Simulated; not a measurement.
# LuTlSeO (built on the sites of a database entry of LuTlSe2): phonons up a ladder of methods, part 3 of 3

Aim: how much do the phonons of LuTlSeO (built on the sites of a database entry of LuTlSe2) hang on the functional and the potentials, and what does each cost?

DFT PBEsol, scalar-relativistic, plane waves, PAW (the session's first sound run).

So far, highest optical mode at the zone centre (no LO-TO term) (cm⁻¹): step 5 (phonons at this level, cutoff 420 eV, level PBEsol, PAW) 358; step 7 (LDA, PAW, cell volume -5.1 %) 376.

The structure was built from a prototype and need not be the compound's stable phase.

## 9. Phonons at this level, cutoff 420 eV, level PBE, PAW

Level of this step: DFT PBE, scalar-relativistic, plane waves, PAW.

Phonons at this level's own cell.

Contents of input.yaml:

```yaml
crystal:
  lattice:
    - [1.8500783649, 1.0681414304, 8.1527540565]
    - [-1.8500783649, 1.0681414304, 8.1527540565]
    - [0.0, -2.1362882956, 8.1527533445]
  atoms:
    - { symbol: Lu, position: [0.0128400294, 0.0128400294, 0.0128400294] }
    - { symbol: Tl, position: [0.5159031437, 0.5159031437, 0.5159031437] }
    - { symbol: O, position: [0.7052492265, 0.7052492265, 0.7052492265] }
    - { symbol: Se, position: [0.2660076004, 0.2660076004, 0.2660076004] }
kpoints:
  mp_grid: { grid: [9, 9, 9] }
hamiltonian:
  xc: pbe
scf:
  occupations: { method: fixed }
output:
  eigenvalues: true
phonons:
  method: dfpt
  dielectric: true
  rigid_motions: translations
```

Run with:

```
$ dft run input.yaml --threads 8 --pin off --max-ram 14336MiB --backend cpu --events-out ev --progress --plain --runs-dir out
```

Numbers of over 12 decimals in the logs are rounded to 6 here.

Log:

```text
[...]
Crystal: 4 atoms, lattice volume = 96.666 Å³
Basis set: ecut = 420 eV, 1911 PW (Γ), exchange–correlation on 120×120×120 points (8 copies of the dense FFT grid, shifted against one another)
Bands: 36, of which v1, the nominal top of the filled ones, is band 30 counted from 1 (29 counted from 0)
Symmetry: 6 space group operations
k-points: 205 of 729 (irreducible under 2 space group operations, time reversal used)
[...]
optical modes at Γ + LO–TO along q̂ = [1.0000, 0.0000, 0.0000]:
      ω (cm⁻¹)  modes    IR ((D/Å)²/amu)
[...]
optical modes at Γ + LO–TO along q̂ = [0.0000, 1.0000, 0.0000]:
      ω (cm⁻¹)  modes    IR ((D/Å)²/amu)
[...]
optical modes at Γ + LO–TO along q̂ = [0.0000, 0.0000, 1.0000]:
      ω (cm⁻¹)  modes    IR ((D/Å)²/amu)
[...]
107.49      2             7.7172
        202.80      1             1.2425
        333.15      2            33.0883
        374.80      1             8.7875
[key lines of the parts left out:]
SCF converged after 13 iterations
Free energy (F): -32217.774891 eV
Fermi energy:    9.227737 eV
```

It took 11 min on 8 threads of Arm Neoverse N1, shared host; peak memory 3.5 GiB.

Without the LO-TO term. Patterns of degenerate modes are one choice out of their space. The modes at Γ (shares of kinetic energy by element, %):

```csv
mode,frequency (cm⁻¹),symmetry,Lu %,Tl %,O %,Se %
1,0.0,acoustic,37,43,3,17
2,0.0,acoustic,37,43,3,17
3,0.0,acoustic,37,43,3,17
4,46.8,E,43,53,3,1
5,46.8,E,43,53,3,1
6,92.5,A1,41,53,5,1
7,107.5,E,14,4,0,82
8,107.5,E,14,4,0,82
9,182.2,A1,16,4,1,79
10,325.9,A1,5,0,91,3
11,333.1,E,6,0,93,0
12,333.1,E,6,0,93,0
```

The highest optical mode at the zone centre (no LO-TO term) is 333.1 cm⁻¹, -24.6 cm⁻¹ against the base run, at a volume +10.6 % from the base. Acoustic zeros apart, the lowest mode solved is real, 46.8 cm⁻¹.

The log warns of the k mesh: “the force constants stand on the 9×9×9 k-mesh, whose period is 12.64 times the interband length at k = (0.4444, 0.4444, 0.4444), direct gap 1.570 eV, under 14: take them and everything formed from them as unconverged”.

## 10. Relaxation at the next level, cutoff 1360.57 eV, level BLYP, NC

BLYP is a GGA built for molecules and tends to give solids large cells. Norm-conserving potentials are used, which need a higher cutoff. The cell is relaxed at this level first, starting from the base cell; the level goes from PBEsol, PAW to BLYP, NC, with a cutoff of 1361 eV. More than one thing changes, so a shift can't be laid on one alone.

This step: DFT BLYP, scalar-relativistic, plane waves, norm-conserving pseudopotentials.

Contents of input.yaml:

```yaml
crystal:
  lattice:
    - [1.8224212091, 1.0521736882, 7.5942062005]
    - [-1.8224212091, 1.0521736882, 7.5942062005]
    - [0.0, -2.1043524388, 7.5942054991]
  atoms:
    - { symbol: Lu, position: [0.0158680898, 0.0158680898, 0.0158680898] }
    - { symbol: Tl, position: [0.5094195202, 0.5094195202, 0.5094195202] }
    - { symbol: O, position: [0.7102158441, 0.7102158441, 0.7102158441] }
    - { symbol: Se, position: [0.2644965459, 0.2644965459, 0.2644965459] }
kpoints:
  mp_grid: { grid: [9, 9, 9] }
hamiltonian:
  xc: blyp
  pseudopotentials: { kind: nc }
scf:
  occupations: { method: fixed }
output:
  forces: true
  stress: true
  eigenvalues: true
relax:
  adjacent_minimum: "off"
  f_tol: 0.001
  max_steps: 60
  cell: { stress_tol: 0.01 }
```

Log:

```text
basis.fft_grid_basis auto: the FFT boxes are laid along the combinations [[1, 0, -1], [0, 1, -1], [0, 0, 1]] of the cell's own vectors, 3.645, 3.645 and 7.880 Å long. The dense box has 45×45×96 points. Along the cell's own vectors, as sized, it would have 96×96×96, 4.55 times as many. Of the 6 symmetry operations that the crystal satisfies within crystal.symmetry.tolerance (time reversal apart; of a slab, those that  [...]
Engine: dft, aarch64-unknown-linux-gnu
Pseudopotentials: kind: nc
[...]
relax step  25: F+E_penalty+E_count = -12452.74455713 eV  Δ(F+E_penalty+E_count) = -1.705e-3 eV  max|allowed force component| = 2.465e-2 eV/Å  Δτ_max = 0.0877 Å  P = +0.090 GPa  Ω = 117.972 Å³  energy of the carried Pulay correction = -3.799e-4 eV  (9 SCF iters, dr2 threshold 8.50e-8 eV, accepted)
relax step  28: F+E_penalty+E_count = -12452.74474356 eV  Δ(F+E_penalty+E_count) = +4.521e-6 eV  max|allowed force component| = 3.315e-4 eV/Å  Δτ_max = 0.0020 Å  P = -0.000 GPa  Ω = 117.574 Å³  energy of the carried Pulay correction = -3.465e-4 eV  (9 SCF iters, dr2 threshold 7.92e-10 eV, accepted)
[...]
```

It took 27 min on 8 threads; peak memory 2.4 GiB.

The run was cut off at the time limit before the relaxation met all its tests.

## 11. Relaxation at the next level, cutoff 250 eV, level PBEsol, PAW, 250 eV

This rung keeps the level and lowers the cutoff, to see what a cheap basis costs in accuracy. The cell is relaxed at this level first, starting from the base cell; the level goes from PBEsol, PAW to PBEsol, PAW, 250 eV, with a cutoff of 250 eV.

This step: DFT PBEsol, scalar-relativistic, plane waves, PAW.

Changes to input.yaml since step 10:

```diff
@@ -13,4 +13,3 @@
 hamiltonian:
-  xc: blyp
-  pseudopotentials: { kind: nc }
+  xc: pbesol
 scf:
@@ -21,2 +20,4 @@
   eigenvalues: true
+basis:
+  ecutwfc: 250.0
 relax:
```

Log:

```text
Warning: basis.ecutwfc = 250 eV is below the records' recommended 420 eV, and the density's cutoff is lower with it unless basis.ecutrho_ratio is high enough to keep the records' density cutoff: compare with a run at a higher cutoff
[...]
Crystal: 4 atoms, lattice volume = 87.372 Å³
[...]
--- Relaxed structure (31 steps of the walk, 27 accepted, 14 SCFs on fresh bases) ---
[...]
cell:  # Å, volume = 87.0414 Å³
    - [1.816737, 1.048892, 7.612913]
    - [-1.816737, 1.048892, 7.612913]
    - [0, -2.097789, 7.612912]
  atoms:
    - { symbol: Lu, position: [0.016256, 0.016256, 0.016256] }
    - { symbol: Tl, position: [0.509198, 0.509198, 0.509198] }
    - { symbol: O, position: [0.710134, 0.710134, 0.710134] }
    - { symbol: Se, position: [0.264411, 0.264411, 0.264411] }
[key lines of the parts left out:]
SCF converged after 7 iterations
Free energy (F): -31893.187805 eV
Fermi energy:    10.621401 eV
P = ⅓ Tr σ = 0.0042 GPa (0.042 kbar)
```

The job ended after 2.6 min (8 threads; peak memory 0.52 GiB; 19 min of CPU time).

Relaxation path (22 of 45):

```csv
step,energy less that of the first step (eV),largest force component (eV/Å),pressure (GPa),volume (Å³)
1,0.0000,0.1386,-0.34,87.37
3,0.0482,0.1337,-1.47,87.55
5,-0.0407,0.0166,-0.02,87.22
7,-0.0417,0.0031,0.04,87.22
9*,-0.0006,0.0043,-0.34,87.23
11,-0.0386,0.0027,0.04,87.08
14,-0.0264,0.0023,-0.02,87.03
16,-0.0290,0.0004,0.00,87.02
18,-0.0162,0.0005,0.03,86.97
20*,-0.0059,0.0016,-0.05,86.98
22,-0.0099,0.0001,0.00,86.96
24,0.0071,0.0004,-0.01,86.98
26,0.0033,0.0004,0.00,86.99
28,0.0057,0.0005,-0.02,87.01
30,0.0043,0.0001,0.00,87.00
32,0.0026,0.0010,0.01,87.01
35,-0.0006,0.0015,0.00,87.02
37*,-0.0011,0.0006,0.01,87.02
39*,-0.0009,0.0006,0.01,87.03
41*,0.0005,0.0002,0.01,87.03
43*,-0.0010,0.0006,0.01,87.04
45*,-0.0014,0.0006,0.00,87.04
```

Relaxation steps marked * repeat the geometry before them on a plane-wave basis chosen anew for their cell, so energy and pressure can jump there. Other such steps can lie between the rows shown. Relaxation steps 2, 3, 7, 21 were tried and not accepted.

The run keeps the 6 symmetry operations that it works with, so distortions that break them were not tested.

```csv
"conventional cell, symmetrised",before,after,change
a (Å),3.645,3.633,-0.3 %
b (Å),3.645,3.633,-0.3 %
c (Å),22.783,22.839,+0.2 %
volume (Å³/atom),21.84,21.76,-0.4 %
```

Final coordinates:

```cif
data_structure
_symmetry_space_group_name_H-M 'P 1'
_symmetry_Int_Tables_number 1
_cell_length_a 7.8967
_cell_length_b 7.8967
_cell_length_c 7.8967
_cell_angle_alpha 26.602
_cell_angle_beta 26.602
_cell_angle_gamma 26.602
_cell_volume 87.04
loop_
_atom_site_label
_atom_site_type_symbol
_atom_site_fract_x
_atom_site_fract_y
_atom_site_fract_z
_atom_site_occupancy
Lu1 Lu 0.01626 0.01626 0.01626 1
Tl2 Tl 0.50920 0.50920 0.50920 1
O3 O 0.71013 0.71013 0.71013 1
Se4 Se 0.26441 0.26441 0.26441 1
```

The volume is 21.76 Å³/atom, -0.4 % against the base level.

The cell shrank by 0.4 % in volume. First to last step the energy falls by 0.001 eV, across changes of basis; the largest move, 0.009 Å, is that of Lu1.

## 12. Phonons at this level, cutoff 250 eV, level PBEsol, PAW, 250 eV

Phonons at this level's own cell.

Contents of input.yaml:

```yaml
crystal:
  lattice:
    - [1.8167371066, 1.0488919659, 7.6129129716]
    - [-1.8167371066, 1.0488919659, 7.6129129716]
    - [0.0, -2.0977890067, 7.6129122724]
  atoms:
    - { symbol: Lu, position: [0.0162561785, 0.0162561785, 0.0162561785] }
    - { symbol: Tl, position: [0.5091981572, 0.5091981572, 0.5091981572] }
    - { symbol: O, position: [0.7101343602, 0.7101343602, 0.7101343602] }
    - { symbol: Se, position: [0.2644113041, 0.2644113041, 0.2644113041] }
kpoints:
  mp_grid: { grid: [9, 9, 9] }
hamiltonian:
  xc: pbesol
scf:
  occupations: { method: fixed }
output:
  eigenvalues: true
basis:
  ecutwfc: 250.0
phonons:
  method: dfpt
  dielectric: true
  rigid_motions: translations
```

Log:

```text
[...]
Crystal: 4 atoms, lattice volume = 87.041 Å³
Basis set: ecut = 250 eV, 787 PW (Γ), exchange–correlation on 90×90×90 points (8 copies of the dense FFT grid, shifted against one another)
Bands: 36, of which v1, the nominal top of the filled ones, is band 30 counted from 1 (29 counted from 0)
Symmetry: 6 space group operations
[...]
optical modes at Γ + LO–TO along q̂ = [1.0000, 0.0000, 0.0000]:
      ω (cm⁻¹)  modes    IR ((D/Å)²/amu)
[...]
optical modes at Γ + LO–TO along q̂ = [0.0000, 1.0000, 0.0000]:
      ω (cm⁻¹)  modes    IR ((D/Å)²/amu)
[...]
optical modes at Γ + LO–TO along q̂ = [0.0000, 0.0000, 1.0000]:
      ω (cm⁻¹)  modes    IR ((D/Å)²/amu)
[...]
203.37      1             1.6757
        388.03      1            14.0459
        396.62      1            18.0037
        396.62      1            18.0037
[key lines of the parts left out:]
SCF converged after 13 iterations
Free energy (F): -31893.187805 eV
Fermi energy:    10.621401 eV
```

Wall time 5.6 min (8 threads); peak memory 2 GiB; 42 min of CPU time.

The highest optical mode at the zone centre (no LO-TO term) is 396.6 cm⁻¹, +38.8 cm⁻¹ against the base run, at a volume -0.4 % from the base. Acoustic zeros apart, the lowest mode solved is real, 49.9 cm⁻¹.

The log warns of the k mesh: “the force constants stand on the 9×9×9 k-mesh, whose period is 12.21 times the interband length at k = (0.4444, 0.4444, 0.4444), direct gap 1.530 eV, under 14: take them and everything formed from them as unconverged”.

## 13. Side by side

Times are for 8 threads of Arm Neoverse N1, shared host. The runs compared:

```csv
no.,level,highest optical mode at the zone centre (no LO-TO term) (cm⁻¹),volume per atom (Å³),lowest optical zone-centre mode (cm⁻¹),time,memory (GiB)
1,"PBEsol, PAW",357.8,21.84,49.05,9.7 min,3.1
2,"LDA, PAW",375.8,20.72,50.08,9.4 min,2.9
3,"PBE, PAW",333.1,24.17,46.83,11 min,3.5
4,"PBEsol, PAW, 250 eV",396.6,21.76,49.92,5.6 min,2.0
```

## 14. The ladder

All rungs together, with their cost.

Cost is the CPU time of the rung's last relaxation and its phonon run. Ladder, by row:

```csv
level,volume (Å³/atom),gap on mesh (eV),highest optical mode at Γ (cm⁻¹),"lowest solved mode, acoustic zeros apart (cm⁻¹)",highest frequency (cm⁻¹),zero-point energy (eV/cell),mean ε∞,core-minutes
"PBEsol, PAW",21.84,0.557,357.8,49,–,–,8.091,81.2
"LDA, PAW",20.72,0.435,375.8,50.1,–,–,8.556,84.4
"PBE, PAW",24.17,0.732,333.1,46.8,–,–,7.083,105.3
"PBEsol, PAW, 250 eV",21.76,0.47,396.6,49.9,–,–,8.203,60.5
```

## 15. Results

| Property | Result |
| --- | --- |
| highest optical mode at the zone centre (no LO-TO term), PBEsol, PAW | 358 cm⁻¹ |
| highest optical mode at the zone centre (no LO-TO term), LDA, PAW | 376 cm⁻¹ |
| highest optical mode at the zone centre (no LO-TO term), PBE, PAW | 333 cm⁻¹ |
| highest optical mode at the zone centre (no LO-TO term), PBEsol, PAW, 250 eV | 397 cm⁻¹ |

In words: Across the rungs the highest optical mode at the zone centre (no LO-TO term) spans 333 cm⁻¹ (PBE, PAW) to 397 cm⁻¹ (PBEsol, PAW, 250 eV), a spread of 17.7 % of the base value, while the cell spans 20.72 (LDA, PAW) to 24.17 Å³/atom (PBE, PAW). The phonon runs cost from 42 min (PBEsol, PAW, 250 eV) to 82 min (PBE, PAW) of CPU time. The lowest optical mode at Γ spans 47 cm⁻¹ (PBE, PAW) to 50 cm⁻¹ (LDA, PAW). With the field response the log warns that the k mesh is coarse for the force constants too, so the frequencies may not be converged. The program warns that a cutoff lies under the one recommended for the potentials. Spin-orbit coupling is left out, which can matter for the heavy elements here. The starting cell was built on a prototype and not taken from a measurement, so the phase need not exist. These are harmonic frequencies at zero temperature: anharmonic shifts, linewidths and thermal expansion are left out.

[Logs are printed without paths, hosts, clocks, repeated set-up lines and the standing remarks that a program may print on its own settings, such as how far it seeks lower states.]

[Hosts, paths, dates, database ids (printed as entryN), source tags and the programs' standing remarks are cut or masked in the printed files.]
